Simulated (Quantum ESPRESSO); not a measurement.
# Carriers in TiO2 (invented, CdI2 type), part 3 of 7

How do electrons and holes move in TiO2 (invented, CdI2 type)? Find the band edges, their curvature and the transport coefficients against doping.

Quantum ESPRESSO 7.5; DFT PBE, scalar-relativistic, plane waves, GBRV ultrasoft pseudopotentials.

So far, gap on the ground-state mesh (eV): step 2 (a first look on a coarse mesh) 2.00; step 3 (relaxation) 2.68. The relaxed cell has a = 2.991, c = 5.497 Å (conventional setting).

**4. Ground state**

The self-consistent density of the unstrained cell, on which its band runs build.

Input file scf.in:

```
&CONTROL
  calculation = 'scf'
  prefix      = 'x'
  outdir      = './tmp'
  pseudo_dir  = './pseudo'
  tprnfor     = .true.
  tstress     = .true.
/
&SYSTEM
  ibrav       = 0
  nat         = 3
  ntyp        = 2
  ecutwfc     = 45.0
  ecutrho     = 270.0
  occupations = 'fixed'
  nbnd        = 14
/
&ELECTRONS
  conv_thr         = 1.0d-12
  mixing_beta      = 0.7
  electron_maxstep = 100
/
ATOMIC_SPECIES
 Ti     47.8670  Ti.upf
 O      15.9990  O.upf
CELL_PARAMETERS angstrom
     2.990746826    0.000000000    0.000000000
    -1.495373413    2.590062728    0.000000000
     0.000000000    0.000000000    5.496740465
ATOMIC_POSITIONS crystal
 Ti     0.000000000   0.000000000   0.000000000
 O      0.333333333   0.666666667   0.175730011
 O      0.666666667   0.333333333   0.824269989
K_POINTS automatic
 9 9 6 0 0 0
```

The run is started by

```bash
$ OMP_NUM_THREADS=1 mpirun -n 4 pw.x -nk 4 -in scf.in > scf.out
```

What it wrote:

```text
[banner, memory and clock lines left out]
Program PWSCF v.7.5

     Message from routine setup:
     using ibrav=0 with symmetry is DISCOURAGED, use correct ibrav instead

     G-vector sticks info

     bravais-lattice index     =            0
     lattice parameter (alat)  =       5.6517  a.u.
     unit-cell volume          =     287.3371 (a.u.)^3
     number of atoms/cell      =            3
     number of atomic types    =            2
     number of electrons       =        24.00
     number of Kohn-Sham states=           14
     kinetic-energy cutoff     =      45.0000  Ry
     charge density cutoff     =     270.0000  Ry
     scf convergence threshold =      1.0E-12
     mixing beta               =       0.7000
     number of iterations used =            8  plain     mixing
     Exchange-correlation= SLA  PW   PBE  PBE
                           (   1   4   3   4   0   0   0)

     celldm(1)=   5.651692  celldm(2)=   0.000000  celldm(3)=   0.000000
     celldm(4)=   0.000000  celldm(5)=   0.000000  celldm(6)=   0.000000

     crystal axes: (cart. coord. in units of alat)
               a(1) = (   1.000000   0.000000   0.000000 )
               a(2) = (  -0.500000   0.866025   0.000000 )
               a(3) = (   0.000000   0.000000   1.837916 )

     reciprocal axes: (cart. coord. in units 2 pi/alat)
               b(1) = (  1.000000  0.577350 -0.000000 )
               b(2) = (  0.000000  1.154701  0.000000 )
               b(3) = (  0.000000 -0.000000  0.544095 )

     PseudoPot. # 1 for Ti read from file:
     ./pseudo/Ti.upf
     Pseudo is Ultrasoft + core correction, Zval = 12.0
     Using radial grid of  851 points,  6 beta functions with:
                l(1) =   0
                l(2) =   0
                l(3) =   1
                l(4) =   1
                l(5) =   2
                l(6) =   2
     Q(r) pseudized with  6 coefficients,  rinner =    1.000   1.000   1.000
                                                       1.000   1.000

     PseudoPot. # 2 for O  read from file:
     ./pseudo/O.upf
     Pseudo is Ultrasoft + core correction, Zval =  6.0
     Using radial grid of  737 points,  5 beta functions with:
                l(1) =   0
                l(2) =   0
                l(3) =   1
                l(4) =   1
                l(5) =   2
     Q(r) pseudized with  8 coefficients,  rinner =    0.900   0.900   0.900
                                                       0.900   0.900

     atomic species   valence    mass     pseudopotential
     Ti               12.00    47.86700     Ti( 1.00)
     O                 6.00    15.99900     O ( 1.00)

     12 Sym. Ops., with inversion, found

   Cartesian axes

     site n.     atom                  positions (alat units)
         1        Ti     tau(   1) = (   0.0000000   0.0000000   0.0000000  )
         2        O      tau(   2) = (  -0.0000000   0.5773503   0.3229769  )
         3        O      tau(   3) = (   0.5000000   0.2886751   1.5149387  )

     number of k points=    62
                       cart. coord. in units 2pi/alat
        k(    1) = (   0.0000000   0.0000000   0.0000000), wk =   0.0041152
        k(    2) = (   0.0000000   0.0000000   0.0906824), wk =   0.0082305
        k(    3) = (   0.0000000   0.0000000   0.1813649), wk =   0.0082305
        k(    4) = (   0.0000000   0.0000000  -0.2720473), wk =   0.0041152
        k(    5) = (   0.0000000   0.1283001   0.0000000), wk =   0.0246914
        k(    6) = (   0.0000000   0.1283001   0.0906824), wk =   0.0246914
        k(    7) = (   0.0000000   0.1283001   0.1813649), wk =   0.0246914
        k(    8) = (   0.0000000   0.1283001  -0.2720473), wk =   0.0246914
        k(    9) = (   0.0000000   0.2566001   0.0000000), wk =   0.0246914
        k(   10) = (   0.0000000   0.2566001   0.0906824), wk =   0.0246914
        k(   11) = (   0.0000000   0.2566001   0.1813649), wk =   0.0246914
        k(   12) = (   0.0000000   0.2566001  -0.2720473), wk =   0.0246914
        k(   13) = (   0.0000000   0.3849002   0.0000000), wk =   0.0246914
        k(   14) = (   0.0000000   0.3849002   0.0906824), wk =   0.0246914
        k(   15) = (   0.0000000   0.3849002   0.1813649), wk =   0.0246914
        k(   16) = (   0.0000000   0.3849002  -0.2720473), wk =   0.0246914
[...]
k(   55) = (   0.0000000   0.5132002  -0.0906824), wk =   0.0246914
        k(   56) = (   0.0000000   0.5132002  -0.1813649), wk =   0.0246914
        k(   57) = (  -0.1111111   0.3207501  -0.0906824), wk =   0.0493827
        k(   58) = (  -0.1111111   0.3207501  -0.1813649), wk =   0.0493827
        k(   59) = (  -0.1111111   0.4490502  -0.0906824), wk =   0.0493827
        k(   60) = (  -0.1111111   0.4490502  -0.1813649), wk =   0.0493827
        k(   61) = (  -0.2222222   0.5132002  -0.0906824), wk =   0.0493827
        k(   62) = (  -0.2222222   0.5132002  -0.1813649), wk =   0.0493827

     Dense  grid:    21445 G-vectors     FFT dimensions: (  30,  30,  60)

     Smooth grid:    11721 G-vectors     FFT dimensions: (  25,  25,  45)

     Check: negative core charge=   -0.000005

     Initial potential from superposition of free atoms

     starting charge      23.0000, renormalised to      24.0000

     negative rho (up, down):  1.256E-03 0.000E+00
     Starting wfcs are   18 randomized atomic wfcs

     per-process dynamical memory:    27.6 Mb

     Self-consistent Calculation

     iteration #  1     ecut=    45.00 Ry     beta= 0.70
     Davidson diagonalization with overlap
     ethr =  1.00E-02,  avg # of iterations =  2.0

     negative rho (up, down):  1.408E-03 0.000E+00

     total energy              =    -183.88308365 Ry
     estimated scf accuracy    <       0.55465858 Ry

     iteration #  2     ecut=    45.00 Ry     beta= 0.70
     Davidson diagonalization with overlap
     ethr =  2.31E-03,  avg # of iterations =  5.8

     negative rho (up, down):  1.068E-03 0.000E+00

     total energy              =    -182.27089647 Ry
     estimated scf accuracy    <      14.92308840 Ry

     iteration #  3     ecut=    45.00 Ry     beta= 0.70
     Davidson diagonalization with overlap
     ethr =  2.31E-03,  avg # of iterations =  5.2

     negative rho (up, down):  1.077E-03 0.000E+00

     total energy              =    -184.21586832 Ry
     estimated scf accuracy    <       0.17747955 Ry

     iteration #  4     ecut=    45.00 Ry     beta= 0.70
     Davidson diagonalization with overlap
     ethr =  7.39E-04,  avg # of iterations =  1.0

     negative rho (up, down):  1.102E-03 0.000E+00

     total energy              =    -184.19625819 Ry
     estimated scf accuracy    <       0.11010280 Ry

[...]
-52.3322 -28.6051 -28.3245 -28.3245 -13.3817 -11.6003   0.2984   0.3858
     0.3858   3.4695   3.8115   3.8115   6.7009   6.7009

          k = 0.0000 0.0000 0.1814 (  1420 PWs)   bands (ev):

   -52.3322 -28.6051 -28.3245 -28.3245 -13.3731 -11.6138   0.3868   0.3868
     0.4210   3.2428   3.8088   3.8088   6.7000   6.7000

          k = 0.0000 0.0000-0.2720 (  1426 PWs)   bands (ev):

   -52.3322 -28.6052 -28.3245 -28.3245 -13.3688 -11.6206   0.3873   0.3873
     0.4885   3.1257   3.8074   3.8074   6.6995   6.6995

          k = 0.0000 0.1283 0.0000 (  1451 PWs)   bands (ev):

   -52.3240 -28.5903 -28.3948 -28.3377 -13.2276 -11.6752   0.3262   0.4251
     0.5099   3.2033   3.5563   3.7841   6.8662   6.9768

          k = 0.0000 0.1283 0.0907 (  1456 PWs)   bands (ev):

   -52.3240 -28.5904 -28.3948 -28.3377 -13.2236 -11.6810   0.2983   0.4970
     0.5094   3.2145   3.5579   3.6868   6.8659   6.9760

          k = 0.0000 0.1283 0.1814 (  1452 PWs)   bands (ev):

   -52.3240 -28.5904 -28.3948 -28.3377 -13.2152 -11.6932   0.2897   0.5102
     0.6002   3.2161   3.5145   3.5554   6.8573   6.9755

          k = 0.0000 0.1283-0.2720 (  1442 PWs)   bands (ev):

   -52.3240 -28.5905 -28.3948 -28.3377 -13.2108 -11.6996   0.2934   0.5117
     0.6481   3.1851   3.4598   3.5514   6.8493   6.9757

          k = 0.0000 0.2566 0.0000 (  1461 PWs)   bands (ev):

   -52.3030 -28.5766 -28.5451 -28.3709 -12.8337 -11.8633   0.2815   0.8161
     0.8713   2.1054   3.0945   4.0176   7.0743   7.4530

          k = 0.0000 0.2566 0.0907 (  1460 PWs)   bands (ev):

   -52.3030 -28.5766 -28.5452 -28.3709 -12.8314 -11.8659   0.2372   0.8140
     0.9256   2.1264   3.0987   3.9840   7.0738   7.4528

          k = 0.0000 0.2566 0.1814 (  1456 PWs)   bands (ev):

   -52.3030 -28.5766 -28.5452 -28.3709 -12.8242 -11.8748   0.2007   0.8142
     0.9856   2.1739   3.0978   3.8997   7.0561   7.4533

          k = 0.0000 0.2566-0.2720 (  1452 PWs)   bands (ev):

   -52.3030 -28.5766 -28.5452 -28.3709 -12.8191 -11.8812   0.2016   0.8164
     1.0000   2.1979   3.0927   3.8503   7.0395   7.4539

          k = 0.0000 0.3849 0.0000 (  1446 PWs)   bands (ev):

   -52.2789 -28.7632 -28.5070 -28.4084 -12.4861 -11.9527   0.0909   1.0785
     1.1085   1.8978   2.8073   3.7932   7.1245   7.7109

          k = 0.0000 0.3849 0.0907 (  1461 PWs)   bands (ev):

   -52.2789 -28.7632 -28.5071 -28.4084 -12.4890 -11.9489   0.0631   1.0601
     1.1045   1.9429   2.8137   3.8269   7.1198   7.7108

          k = 0.0000 0.3849 0.1814 (  1461 PWs)   bands (ev):

   -52.2789 -28.7632 -28.5071 -28.4084 -12.4868 -11.9511   0.0308   1.0296
     1.1024   2.0441   2.8165   3.8222   7.1055   7.7117

          k = 0.0000 0.3849-0.2720 (  1464 PWs)   bands (ev):

   -52.2790 -28.7632 -28.5071 -28.4084 -12.4815 -11.9572   0.0252   1.0180
     1.1041   2.1019   2.8129   3.7822   7.0959   7.7126

          k = 0.0000 0.5132 0.0000 (  1466 PWs)   bands (ev):

[...]
k = 0.0000 0.5132 0.0907 (  1457 PWs)   bands (ev):

[...]
k = 0.0000 0.5132 0.1814 (  1464 PWs)   bands (ev):

[...]
k = 0.0000 0.5132-0.2720 (  1458 PWs)   bands (ev):

[...]
k = 0.1111 0.1925 0.0000 (  1456 PWs)   bands (ev):

[...]
k = 0.1111 0.1925-0.2720 (  1452 PWs)   bands (ev):

[...]
k = 0.1111 0.3208-0.2720 (  1458 PWs)   bands (ev):

[...]
k = 0.1111 0.4491-0.2720 (  1468 PWs)   bands (ev):

[...]
k = 0.1111 0.5774-0.2720 (  1466 PWs)   bands (ev):

[...]
k = 0.2222 0.3849 0.0907 (  1473 PWs)   bands (ev):

[...]
k = 0.2222 0.3849 0.1814 (  1467 PWs)   bands (ev):

[...]
k = 0.2222 0.3849-0.2720 (  1486 PWs)   bands (ev):

[...]
k = 0.2222 0.5132 0.0000 (  1471 PWs)   bands (ev):

[...]
k = 0.2222 0.5132 0.0907 (  1473 PWs)   bands (ev):

[...]
k = 0.2222 0.5132 0.1814 (  1478 PWs)   bands (ev):

[...]
k = 0.2222 0.5132-0.2720 (  1482 PWs)   bands (ev):

[...]
k = 0.3333 0.5774 0.0000 (  1476 PWs)   bands (ev):

[...]
k = 0.3333 0.5774 0.0907 (  1473 PWs)   bands (ev):

[...]
k = 0.3333 0.5774 0.1814 (  1482 PWs)   bands (ev):

[...]
k = 0.3333 0.5774-0.2720 (  1506 PWs)   bands (ev):

[...]
k = 0.0000 0.1283-0.0907 (  1456 PWs)   bands (ev):

[...]
k = 0.0000 0.1283-0.1814 (  1452 PWs)   bands (ev):

[...]
k = 0.0000 0.2566-0.0907 (  1460 PWs)   bands (ev):

[...]
k = 0.0000 0.2566-0.1814 (  1456 PWs)   bands (ev):

[...]
k = 0.0000 0.3849-0.0907 (  1461 PWs)   bands (ev):

[...]
k = 0.0000 0.3849-0.1814 (  1461 PWs)   bands (ev):

[...]
k = 0.0000 0.5132-0.0907 (  1457 PWs)   bands (ev):

   -52.2632 -28.8850 -28.4785 -28.4327 -12.4683 -11.7840  -0.3770   1.2204
[...]
k = 0.0000 0.5132-0.1814 (  1464 PWs)   bands (ev):

   -52.2632 -28.8850 -28.4785 -28.4327 -12.4705 -11.7812  -0.3958   1.2157
[...]
k =-0.1111 0.3208-0.0907 (  1463 PWs)   bands (ev):

   -52.2868 -28.6789 -28.5244 -28.4166 -12.5337 -11.9936   0.3352   0.8164
[...]
k =-0.1111 0.3208-0.1814 (  1461 PWs)   bands (ev):

   -52.2868 -28.6789 -28.5244 -28.4166 -12.5278 -12.0001   0.2871   0.8068
     1.1775   2.0568   2.6095   3.9196   7.2875   7.5901

          k =-0.1111 0.4491-0.0907 (  1464 PWs)   bands (ev):

   -52.2669 -28.8220 -28.4894 -28.4601 -12.3715 -11.9280  -0.0204   0.8461
     1.5167   2.2325   2.4806   3.5268   7.1692   7.7548

          k =-0.1111 0.4491-0.1814 (  1469 PWs)   bands (ev):

   -52.2669 -28.8220 -28.4894 -28.4601 -12.3724 -11.9267  -0.0433   0.8251
     1.5022   2.3046   2.4835   3.5480   7.1644   7.7549

          k =-0.2222 0.5132-0.0907 (  1473 PWs)   bands (ev):

   -52.2563 -28.8061 -28.5823 -28.4673 -12.2179 -11.9552   0.2062   0.6277
     1.6104   2.2507   2.4722   3.2295   7.0278   7.8357

          k =-0.2222 0.5132-0.1814 (  1478 PWs)   bands (ev):

   -52.2563 -28.8061 -28.5823 -28.4673 -12.2195 -11.9535   0.1909   0.6101
     1.6216   2.2446   2.5054   3.2429   7.0376   7.8401

     highest occupied, lowest unoccupied level (ev):     4.0186    6.6995

!    total energy              =    -184.20122635 Ry
     estimated scf accuracy    <          6.8E-13 Ry

     The total energy is the sum of the following terms:
     one-electron contribution =    -149.86590385 Ry
     hartree contribution      =      82.75971046 Ry
     xc contribution           =     -32.59553019 Ry
     ewald contribution        =     -84.49950276 Ry

     convergence has been achieved in  29 iterations

     negative rho (up, down):  1.184E-03 0.000E+00

     Forces acting on atoms (cartesian axes, Ry/au):

     atom    1 type  1   force =     0.00000000    0.00000000    0.00000000
     atom    2 type  2   force =    -0.00000000    0.00000000   -0.00011894
     atom    3 type  2   force =     0.00000000    0.00000000    0.00011894

     Total force =     0.000168     Total SCF correction =     0.000001

     Computing stress (Cartesian axis) and pressure

     negative rho (up, down):  1.184E-03 0.000E+00
          total   stress  (Ry/bohr**3)                   (kbar)     P=       -0.66
  -0.00000471  -0.00000000   0.00000000           -0.69       -0.00        0.00
  -0.00000000  -0.00000471   0.00000000           -0.00       -0.69        0.00
   0.00000000   0.00000000  -0.00000408            0.00        0.00       -0.60

     XML data file, charge density, pseudopotentials, collected wavefunctions
```

Wall time 12 s (4 MPI ranks of Arm Neoverse V2, shared host); peak memory 0.09 GiB; 48 s of CPU time.

At this level the gap is 2.68 eV on the k-mesh of the self-consistent run, which can miss the band edges.

(Continued in part 4 of 7.)

[Launcher and loader lines and one remark on files are left out of these logs.]

[Logs are printed without paths, hosts, clocks, repeated set-up lines and the standing remarks that a program may print on its own settings, such as how far it seeks lower states.]

[Hosts, paths, dates, database ids (printed as entryN), source tags and the programs' standing remarks are cut or masked in the printed files.]
